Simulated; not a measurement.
## The Sc2CCl2 MXene monolayer between two gates

How does the Sc2CCl2 MXene monolayer take up charge from its gate?

Calculated with an electronic-structure code; plane-wave DFT, LDA, built-in PAW, in the first sound run; inputs show where later runs differ.

### Step 1. The starting structure

The cell holds 5 atoms: 2 Cl, 2 Sc and 1 C. Its edges and angles: a = 3.226 Å, b = 3.226 Å, c = 43.029 Å, α = 90.0°, β = 90.0°, γ = 120.0°. Vacuum lies along c.

### Step 2. Relaxation

The starting cell is a guess, so the in-plane lattice and the atoms are relaxed first, with the slab cut off from its images along the normal.

Input file input.yaml:

```yaml
crystal:
  lattice:
    - [3.22608, 0.0, 0.0]
    - [-1.61304, 2.7938672346, 0.0]
    - [0.0, 0.0, 43.0291262556]
  atoms:
    - { symbol: Cl, position: [0.3333333333, 0.6666666667, 0.4299413353] }
    - { symbol: Sc, position: [0.6666666667, 0.3333333333, 0.4704171261] }
    - { symbol: C, position: [0.0, 0.0, 0.5] }
    - { symbol: Sc, position: [0.3333333333, 0.6666666667, 0.5295828739] }
    - { symbol: Cl, position: [0.6666666667, 0.3333333333, 0.5700586647] }
  periodic: [true, true, false]
kpoints:
  mp_grid: { grid: [12, 12, 1] }
hamiltonian:
  xc: lda
scf:
  occupations: { method: fermi_dirac, width: 0.05 }
  convergence: { dr2_threshold: 1.0e-09 }
relax:
  f_tol: 0.004
  max_steps: 90
  cell: {}
output:
  write_potential: true
  write_density: true
  volumetric_format: npy
```

The run is started by

```console
$ dft run input.yaml --threads 4 --pin off --max-ram 12288MiB --backend cpu --events-out ev --progress --plain --runs-dir out
```

Numbers of over 12 decimals in the logs are rounded to 6 here.

The program printed:

```text
Warning: relax.cell: scf.convergence.dr2_threshold = 1e-9 eV is looser than the 1.94603346722e-10 eV advised for a relaxation that steers and ends on the stress (1e-10 eV for each atom of the cell: 5, times the square of relax.cell.stress_2d_tol = 0.05 N/m over 16.0 Å (the atoms' height at the walk's start and 5 Å past either face), 3.119e-2 GPa, over a crystal's default 0.05). What an SCF threshold leaves in a stress goes as its square root, and in the free energy as the threshold itself, and one threshold admits the most on a small cell: [figures from the program's tests cut] Set scf.convergence.dr2_threshold to 1.94603346722e-10 eV or tighter. [rest of the remark cut]
Engine: dft, aarch64-unknown-linux-gnu
Pseudopotentials: kind: paw
Pseudopotential: Cl, paw, valence charge 7, recommended cutoff 420 eV (normal), Cl.paw
Pseudopotential: Sc, paw, valence charge 11, recommended cutoff 420 eV (normal), Sc.paw
Pseudopotential: C, paw, valence charge 4, recommended cutoff 420 eV (normal), C.paw
Functional definition: SPW92
  exchange = slater_x
  correlation = pw_c
Crystal: 5 atoms, lattice volume = 387.832 Å³
Basis set: ecut = 420 eV, 7715 PW (Γ)
Bands: 25, of which v1, the nominal top of the filled ones, is band 20 counted from 1 (19 counted from 0)
Symmetry: 12 space group operations
Space group: P-3m1 (ITA 164), of the structure as read, at distance tolerance 7.3e-5 Å
k-points: 19 of 144
Non-local potential: Cl, projectors of the file, l = 0: 2, l = 1: 2, l = 2: 2
Non-local potential: Sc, projectors of the file, l = 0: 3, l = 1: 2, l = 2: 3, l = 3: 1
Non-local potential: C, projectors of the file, l = 0: 2, l = 1: 2, l = 2: 1
PAW form: soft (Blöchl's): semilocal exchange-correlation on the pseudo side does not see the compensation charge
PAW frozen core: Cl, regenerated for the run's functional, and the local potential with it (the file was generated under x = pbe(κ = 0.804, μ = 0.219515), c = pbe(β = 0.066725))
PAW frozen core: Sc, regenerated for the run's functional, and the local potential with it (the file was generated under x = pbe(κ = 0.804, μ = 0.219515), c = pbe(β = 0.066725))
PAW frozen core: C, regenerated for the run's functional, and the local potential with it (the file was generated under x = pbe(κ = 0.804, μ = 0.219515), c = pbe(β = 0.066725))
PAW one-centre angular grid: Cl, 110 points (default); XC on 64 Gauss nodes
PAW one-centre angular grid: Sc, 590 points (default); XC on 64 Gauss nodes
PAW one-centre angular grid: C, 110 points (default); XC on 64 Gauss nodes
Initial density: superposition of atomic densities (neutral atoms: chi_scale 0, normalization atom), corrected by the library's trained network
Initial wavefunctions: pseudopotential atomic-orbital guess
Functional: x = slater, c = lda
SCF iter   1: F=—  HF=-6517.018789 eV  |F-HF|=—  |Δ(HF+E_count)|=         —  Δρ=3.68e-3  dr2=1.64e-1  ethr=1.77e-3  ⟨swp⟩=10.7  Hψ=3244  notcnv=0
preconditioner: auto → LDOS  [insulator: Δε(μ)=0.220 eV  Ē_g=8.570 eV  σ=0.050 eV  W_gap=0.80  n_scr=24 (ndim 8)  ℏωp=9.2 eV  f_vac=0.776  D(μ)=0.18/eV (n_scr^D=2)  ε∞_Penn≈2.2  β→1.0]
SCF iter   2: F=—  HF=-6517.129356 eV  |F-HF|=—  |Δ(HF+E_count)|=   1.11e-1  Δρ=5.98e-3  dr2=6.68e-1  ethr=4.10e-4  ⟨swp⟩=4.5  Hψ=1240  notcnv=0  defer=10  recentre
preconditioner: auto → Resta (q_TF=auto, 1.868 Å⁻¹)  ε∞=2.0  [insulator: Δε(μ)=0.411 eV  Ē_g=9.084 eV  σ=0.050 eV  W_gap=0.97  n_scr=24 (ndim 8)  ℏωp=9.2 eV  f_vac=0.777  D(μ)=0.04/eV (n_scr^D=0)  ε∞_Penn≈2.0  vacuum switching on, ρ_ref=6.0e-3 e/Å³  β→0.5]
SCF iter   3: F=—  HF=-6516.987385 eV  |F-HF|=—  |Δ(HF+E_count)|=   1.42e-1  Δρ=1.19e-3  dr2=2.58e-3  ethr=4.10e-4  ⟨swp⟩=4.3  Hψ=907  notcnv=0  defer=11
SCF iter   4: F=—  HF=-6516.989069 eV  |F-HF|=—  |Δ(HF+E_count)|=   1.68e-3  Δρ=6.21e-4  dr2=3.49e-3  ethr=6.44e-6  ⟨swp⟩=3.1  Hψ=1275  notcnv=0  defer=10
SCF iter   5: F=—  HF=-6516.988378 eV  |F-HF|=—  |Δ(HF+E_count)|=   6.91e-4  Δρ=1.87e-4  dr2=2.95e-4  ethr=6.44e-6  ⟨swp⟩=2.8  Hψ=823  notcnv=0  defer=10
SCF iter   6: F=—  HF=-6516.988348 eV  |F-HF|=—  |Δ(HF+E_count)|=   3.09e-5  Δρ=1.08e-4  dr2=7.99e-5  ethr=7.38e-7  ⟨swp⟩=2.6  Hψ=882  notcnv=0  defer=10
SCF iter   7: F=—  HF=-6516.988330 eV  |F-HF|=—  |Δ(HF+E_count)|=   1.75e-5  Δρ=3.46e-5  dr2=4.61e-6  ethr=2.00e-7  ⟨swp⟩=3.0  Hψ=817  notcnv=0  defer=10
SCF iter   8: F=—  HF=-6516.988330 eV  |F-HF|=—  |Δ(HF+E_count)|=   1.88e-7  Δρ=2.40e-5  dr2=3.70e-6  ethr=1.15e-8  ⟨swp⟩=3.2  Hψ=1019  notcnv=0  defer=10
SCF iter   9: F=—  HF=-6516.988327 eV  |F-HF|=—  |Δ(HF+E_count)|=   2.99e-6  Δρ=1.30e-5  dr2=9.80e-7  ethr=9.25e-9  ⟨swp⟩=2.4  Hψ=715  notcnv=0  defer=10
SCF iter  10: F=—  HF=-6516.988327 eV  |F-HF|=—  |Δ(HF+E_count)|=   2.23e-7  Δρ=2.46e-6  dr2=2.90e-8  ethr=2.45e-9  ⟨swp⟩=2.5  Hψ=897  notcnv=0  defer=10
SCF iter  11: F=-6516.988327 eV  HF=-6516.988327 eV  |F-HF|=4.51e-10  |Δ(HF+E_count)|=   8.86e-9  Δρ=3.59e-7  dr2=6.77e-10  ethr=2.50e-12  ⟨swp⟩=10.1  Hψ=4384  notcnv=0
SCF 1 converged in 11 iterations: F = -6516.988327 eV  dr2 = 6.77e-10
  greatest PAW one-centre occupation: 0.998 electrons in one spin orbital (limit 2), on the Sc atom at site 3 (counted from 0), in its partial waves of l = 0
relax step   1: F+E_penalty+E_count = -6516.98832709 eV  Δ(F+E_penalty+E_count) = +0.000e0 eV  max|allowed force component| = 5.328e-1 eV/Å  Δτ_max = 0.0000 Å  P = +7.920 N/m  Ω = 387.832 Å³  fix = [c, alpha, beta]  reactions: c +0.000 N/m  (11 SCF iters, accepted)
Crystal: 5 atoms, lattice volume = 415.842 Å³
Basis set: ecut = 420 eV, 8243 PW (Γ)
Initial density: handed on by an earlier stage of this run
Initial wavefunctions: those handed on with the density
iter 1 solved again at ethr=1.74e-4 eV; its pass at ethr=3.10e-3 eV (dr2=6.98e-2 eV) is discarded
SCF iter   1: F=—  HF=-6517.228180 eV  |F-HF|=—  |Δ(HF+E_count)|=         —  Δρ=4.29e-3  dr2=6.82e-2  ethr=1.74e-4  ⟨swp⟩=2.5  Hψ=4502  notcnv=0
preconditioner: auto → Resta (q_TF=auto, 1.847 Å⁻¹)  ε∞=2.0  [insulator: Δε(μ)=0.731 eV  Ē_g=8.720 eV  σ=0.050 eV  W_gap=1.00  n_scr=24 (ndim 8)  ℏωp=8.9 eV  f_vac=0.788  D(μ)=0.00/eV (n_scr^D=0)  ε∞_Penn≈2.0  vacuum switching on, ρ_ref=5.5e-3 e/Å³]
SCF iter   2: F=—  HF=-6517.213604 eV  |F-HF|=—  |Δ(HF+E_count)|=   1.46e-2  Δρ=2.04e-3  dr2=1.62e-2  ethr=1.71e-4  ⟨swp⟩=2.4  Hψ=776  notcnv=0
SCF iter   3: F=—  HF=-6517.211096 eV  |F-HF|=—  |Δ(HF+E_count)|=   2.51e-3  Δρ=1.02e-3  dr2=3.89e-3  ethr=4.05e-5  ⟨swp⟩=2.5  Hψ=910  notcnv=0
SCF iter   4: F=—  HF=-6517.210510 eV  |F-HF|=—  |Δ(HF+E_count)|=   5.86e-4  Δρ=2.97e-4  dr2=5.88e-4  ethr=9.72e-6  ⟨swp⟩=3.1  Hψ=826  notcnv=0
[...]
SCF iter   5: F=—  HF=-6517.259261 eV  |F-HF|=—  |Δ(HF+E_count)|=   1.99e-5  Δρ=5.68e-5  dr2=7.72e-6  ethr=3.21e-7  ⟨swp⟩=3.2  Hψ=896  notcnv=0  defer=11
SCF iter   6: F=—  HF=-6517.259260 eV  |F-HF|=—  |Δ(HF+E_count)|=   4.99e-7  Δρ=1.24e-5  dr2=5.13e-7  ethr=1.93e-8  ⟨swp⟩=3.1  Hψ=1009  notcnv=0  defer=11
SCF iter   7: F=—  HF=-6517.259258 eV  |F-HF|=—  |Δ(HF+E_count)|=   2.45e-6  Δρ=3.50e-6  dr2=2.96e-8  ethr=1.28e-9  ⟨swp⟩=3.4  Hψ=1049  notcnv=0  defer=11
SCF iter   8: F=—  HF=-6517.259258 eV  |F-HF|=—  |Δ(HF+E_count)|=   8.65e-9  Δρ=7.63e-7  dr2=1.81e-9  ethr=7.41e-11  ⟨swp⟩=2.8  Hψ=919  notcnv=0  defer=11
SCF iter   9: F=-6517.259258 eV  HF=-6517.259258 eV  |F-HF|=2.36e-11  |Δ(HF+E_count)|=   1.12e-9  Δρ=1.21e-7  dr2=9.89e-11  ethr=2.50e-12  ⟨swp⟩=10.4  Hψ=3497  notcnv=0
SCF 3 converged in 9 iterations: F = -6517.259258 eV  dr2 = 9.89e-11
relax step   3: F+E_penalty+E_count = -6517.25925785 eV  Δ(F+E_penalty+E_count) = -4.881e-2 eV  max|allowed force component| = 7.151e-2 eV/Å  Δτ_max = 0.0471 Å  P = -0.138 N/m  Ω = 421.667 Å³  energy of the carried Pulay correction = -3.436e-3 eV  fix = [c, alpha, beta]  reactions: c -0.000 N/m  (9 SCF iters, accepted)
[...]
relax step   4: F+E_penalty+E_count = -6517.25956503 eV  Δ(F+E_penalty+E_count) = -3.072e-4 eV  max|allowed force component| = 5.068e-3 eV/Å  Δτ_max = 0.0033 Å  P = -0.008 N/m  Ω = 421.357 Å³  energy of the carried Pulay correction = -3.406e-3 eV  fix = [c, alpha, beta]  reactions: c -0.000 N/m  (7 SCF iters, accepted)
[...]
relax step   5: F+E_penalty+E_count = -6517.25956834 eV  Δ(F+E_penalty+E_count) = -3.305e-6 eV  max|allowed force component| = 1.132e-4 eV/Å  Δτ_max = 0.0002 Å  P = +0.001 N/m  Ω = 421.336 Å³  energy of the carried Pulay correction = -3.404e-3 eV  fix = [c, alpha, beta]  reactions: c +0.000 N/m  (4 SCF iters, accepted)
[...]
relax step   6: F+E_penalty+E_count = -6517.26488066 eV  Δ(F+E_penalty+E_count) = -5.312e-3 eV  max|allowed force component| = 5.655e-4 eV/Å  Δτ_max = 0.0000 Å  P = +0.089 N/m  Ω = 421.336 Å³  fix = [c, alpha, beta]  reactions: c +0.000 N/m  stress off target by 8.89e-2 N/m on what of the cell is left free  SCF on the basis re-selected at this cell (its energy is not comparable with the rows above)  (6 SCF iters)
[...]
relax step   7: F+E_penalty+E_count = -6517.26487369 eV  Δ(F+E_penalty+E_count) = +6.974e-6 eV  max|allowed force component| = 1.470e-3 eV/Å  Δτ_max = 0.0007 Å  P = +0.016 N/m  Ω = 421.647 Å³  energy of the carried Pulay correction = -3.009e-5 eV  fix = [c, alpha, beta]  reactions: c +0.000 N/m  (7 SCF iters, accepted)
iter 1 solved again at ethr=7.02e-8 eV; its pass at ethr=3.10e-3 eV (dr2=2.81e-5 eV) is discarded
SCF iter   1: F=—  HF=-6517.264914 eV  |F-HF|=—  |Δ(HF+E_count)|=         —  Δρ=1.52e-6  dr2=2.75e-9  ethr=7.02e-8  ⟨swp⟩=5.8  Hψ=5206  notcnv=0
eigensolver tolerance schedule: the retry pair's looser diagonalisation over-reported the residual by 10216.98 of it (diagonalisation noise at 0.30 of the residual, at the tolerance the schedule requests for it); recorded, not acted on — ethr = c·dr2/N_el stays at c = 1.0e-1
preconditioner: auto → Resta (q_TF=auto, 1.843 Å⁻¹)  ε∞=2.0  [insulator: Δε(μ)=0.699 eV  Ē_g=8.769 eV  σ=0.050 eV  W_gap=1.00  n_scr=24 (ndim 8)  ℏωp=8.9 eV  f_vac=0.784  D(μ)=0.00/eV (n_scr^D=0)  ε∞_Penn≈2.0  vacuum switching on, ρ_ref=5.6e-3 e/Å³]
SCF iter   2: F=—  HF=-6517.264907 eV  |F-HF|=—  |Δ(HF+E_count)|=   7.69e-6  Δρ=9.36e-7  dr2=3.07e-9  ethr=6.87e-12  ⟨swp⟩=6.2  Hψ=1946  notcnv=0
SCF iter   3: F=-6517.264909 eV  HF=-6517.264908 eV  |F-HF|=1.73e-6  |Δ(HF+E_count)|=   8.95e-7  Δρ=5.22e-7  dr2=1.86e-10  ethr=2.50e-12  ⟨swp⟩=14.7  Hψ=4238  notcnv=0
SCF 8 converged in 3 iterations: F = -6517.264909 eV  dr2 = 1.86e-10
relax step   8: F+E_penalty+E_count = -6517.26490937 eV  Δ(F+E_penalty+E_count) = -3.569e-5 eV  max|allowed force component| = 1.463e-3 eV/Å  Δτ_max = 0.0000 Å  P = +0.016 N/m  Ω = 421.647 Å³  fix = [c, alpha, beta]  reactions: c +0.000 N/m  stress off target by 1.62e-2 N/m on what of the cell is left free  SCF on the basis re-selected at this cell (its energy is not comparable with the rows above)  (3 SCF iters)
basis re-selected at this cell: Δ(F+E_penalty+E_count) = -3.569e-5 eV, ΔP = +0.000 N/m vs the last step (what re-selecting the basis moved, of the pressure what is left beyond the Pulay correction that the steps carried, after the strain that the cell walked since its last selection, with what the two solves' SCF thresholds leave and, on support functions, any second-order correction that the steps lacked; it is no m [...]
WARN: The output density's exchange-correlation potential varies sharply where the density is thin. Do not read a vacuum level from v_tot or v_xc, or from such a field of the output density. On a cell that repeats whose density bears no net charge and no dipole along the vacuum's axis use v_es (v_loc + v_h of the components); under efield.dipole_correction with no amplitude use v_es + v_field, which holds any externa [...]
SCF converged after 3 iterations
Free energy (F): -6517.264909 eV
Harris-Foulkes:  -6517.264908 eV  (|F-HF|=1.73e-6)
Internal energy: -6517.264867 eV  (E = F + TS)
E sigma→0 (E₀):  -6517.264888 eV
Entropy (-TS):   -0.000043 eV (-0.009 meV/atom)
Fermi energy:    -5.680671 eV
--- Per-component energies (eV) ---
  E_band       = -878.286804
  E_kinetic    = 938.964476
  E_local      = -127402.016689  (includes V_loc(G=0)·N_el)
  E_nonlocal   = 256.728191
  E_hartree    = 63064.202265
  E_xc         = -470.140847
  E_vxc        = -565.032611  (∫ρ·V_xc dr)
  E_paw        = -3160.324015  (= ΣΔE_a)
  E_vpaw       = -235.335449  (= ΣTr[D̂ρ^β])
  E_aug_tail   = 0.000228  (compensation charges beyond the density's cutoff)
  E_ewald      = 60254.267863
  E_core_change = 1.053662  (= ΣΔE_core)
  E_smearing   = -0.000043  (= −TS)
  E_closure    = 0.000000  (closes the sum)
  Σ components = -6517.264909   (vs F -6517.264909, Δ=0.00e0)
--- Forces (eV/Å), atoms counted from 1 ---
  atom   1  Cl     0.00000000     0.00000000    -0.00093087
  atom   2  Sc    -0.00000000    -0.00000000     0.00146333
  atom   3  C      0.00000000    -0.00000000     0.00000000
  atom   4  Sc     0.00000000     0.00000000    -0.00146333
  atom   5  Cl     0.00000000    -0.00000000     0.00093087
  max |Σ_I F_I| component: 9.25e-18 eV/Å
--- 2D stress c σ (N/m, compression-positive) ---
        0.016242      -0.000000      -0.000000
        0.000000       0.016242      -0.000000
       -0.000000      -0.000000       0.000000
  P = ½ c Tr σ = 0.0162 N/m
--- Band table (eV; the first three rows and the last of 19) ---
  k-point 0: bands = [... 16 lower, -8.3269, -7.0267, -6.0285, -6.0285, -3.5643, -3.5643, -3.3353, -2.0359, ... 1 higher]
  k-point 1: bands = [... 16 lower, -8.3714, -6.9763, -6.2898, -6.0990, -3.7055, -3.4357, -3.2497, -2.1261, ... 1 higher]
  k-point 2: bands = [... 16 lower, -8.4920, -6.9366, -6.7637, -6.2314, -4.1073, -3.1096, -3.0205, -2.1895, ... 1 higher]
  k-point 18: bands = [... 16 lower, -9.6021, -7.5893, -7.5893, -6.6746, -3.0275, -2.6525, -2.6525, -1.6185, ... 1 higher]
  the weakly bound empty levels are not read free of the cell's end (no_gap_told)
--- Relaxed structure (6 steps of the walk, 6 accepted, 2 SCFs on fresh bases) ---
  F+E_penalty+E_count = -6517.26490937 eV   max|allowed force component| = 1.463e-3 eV/Å   (the final SCF, on the basis selected at the relaxed cell)
  cell:  # Å, volume = 421.6475 Å³
    - [3.363785, 0.0, 0]
    - [-1.681892, 2.913123, 0]
    - [0, 0, 43.0291262556]
  atoms:
    - { symbol: Cl, position: [0.333333, 0.666667, 0.433776] }
    - { symbol: Sc, position: [0.666667, 0.333333, 0.471756] }
    - { symbol: C, position: [0, 0, 0.5] }
    - { symbol: Sc, position: [0.333333, 0.666667, 0.528244] }
    - { symbol: Cl, position: [0.666667, 0.333333, 0.566224] }
```

Elapsed: 30 s, on 4 threads of Arm Neoverse V1, shared host; peak memory 0.79 GiB; 2 min of CPU time.

The steps of the relaxation:

| step | energy less that of the first step (eV) | largest force component (eV/Å) | volume (Å³) |
| --- | --- | --- | --- |
| 1 | 0.0000 | 0.5328 | 387.83 |
| 2 | -0.2221 | 0.9532 | 415.84 |
| 3 | -0.2709 | 0.0715 | 421.67 |
| 4 | -0.2712 | 0.0051 | 421.36 |
| 5 | -0.2712 | 0.0001 | 421.34 |
| 6* | -0.2766 | 0.0006 | 421.34 |
| 7 | -0.2765 | 0.0015 | 421.65 |
| 8* | -0.2766 | 0.0015 | 421.65 |

Relaxation steps marked * repeat the geometry before them on a plane-wave basis chosen anew for their cell, so energy and pressure can jump there.

The run keeps the 12 symmetry operations that it works with, so distortions that break them were not tested.

| cell as run | before | after | change |
| --- | --- | --- | --- |
| a (Å) | 3.226 | 3.364 | +4.3 % |
| b (Å) | 3.226 | 3.364 | +4.3 % |

The atoms that moved most (Å, along periodic axes as changes of fractional coordinates times the final cell, across vacuum about the mean position):

| atom | dx | dy | dz | length |
| --- | --- | --- | --- | --- |
| Cl5 | 0.000 | 0.000 | -0.165 | 0.165 |
| Cl1 | 0.000 | 0.000 | 0.165 | 0.165 |
| Sc2 | 0.000 | 0.000 | 0.058 | 0.058 |
| Sc4 | 0.000 | 0.000 | -0.058 | 0.058 |

The relaxed structure:

```cif
data_structure
_symmetry_space_group_name_H-M 'P 1'
_symmetry_Int_Tables_number 1
_cell_length_a 3.3638
_cell_length_b 3.3638
_cell_length_c 43.0291
_cell_angle_alpha 90.000
_cell_angle_beta 90.000
_cell_angle_gamma 120.000
_cell_volume 421.65
loop_
_atom_site_label
_atom_site_type_symbol
_atom_site_fract_x
_atom_site_fract_y
_atom_site_fract_z
_atom_site_occupancy
Cl1 Cl 0.33333 0.66667 0.43378 1
Sc2 Sc 0.66667 0.33333 0.47176 1
C3 C 0.00000 0.00000 0.50000 1
Sc4 Sc 0.33333 0.66667 0.52824 1
Cl5 Cl 0.66667 0.33333 0.56622 1
```

The lattice constant a goes from 3.226 to 3.364 Å.

(Part 1 of 4 ends here.)

[Logs are printed without paths, hosts, clocks, repeated set-up lines and the standing remarks that a program may print on its own settings, such as how far it seeks lower states.]

[Hosts, paths, dates, database ids (printed as entryN), source tags and the programs' standing remarks are cut or masked in the printed files.]

[Maps of the electrostatic potential energy from the program leave out the sawtooth potential of an applied field or a dipole correction, so their vacuum need not be flat; planar profiles and work functions include it.]
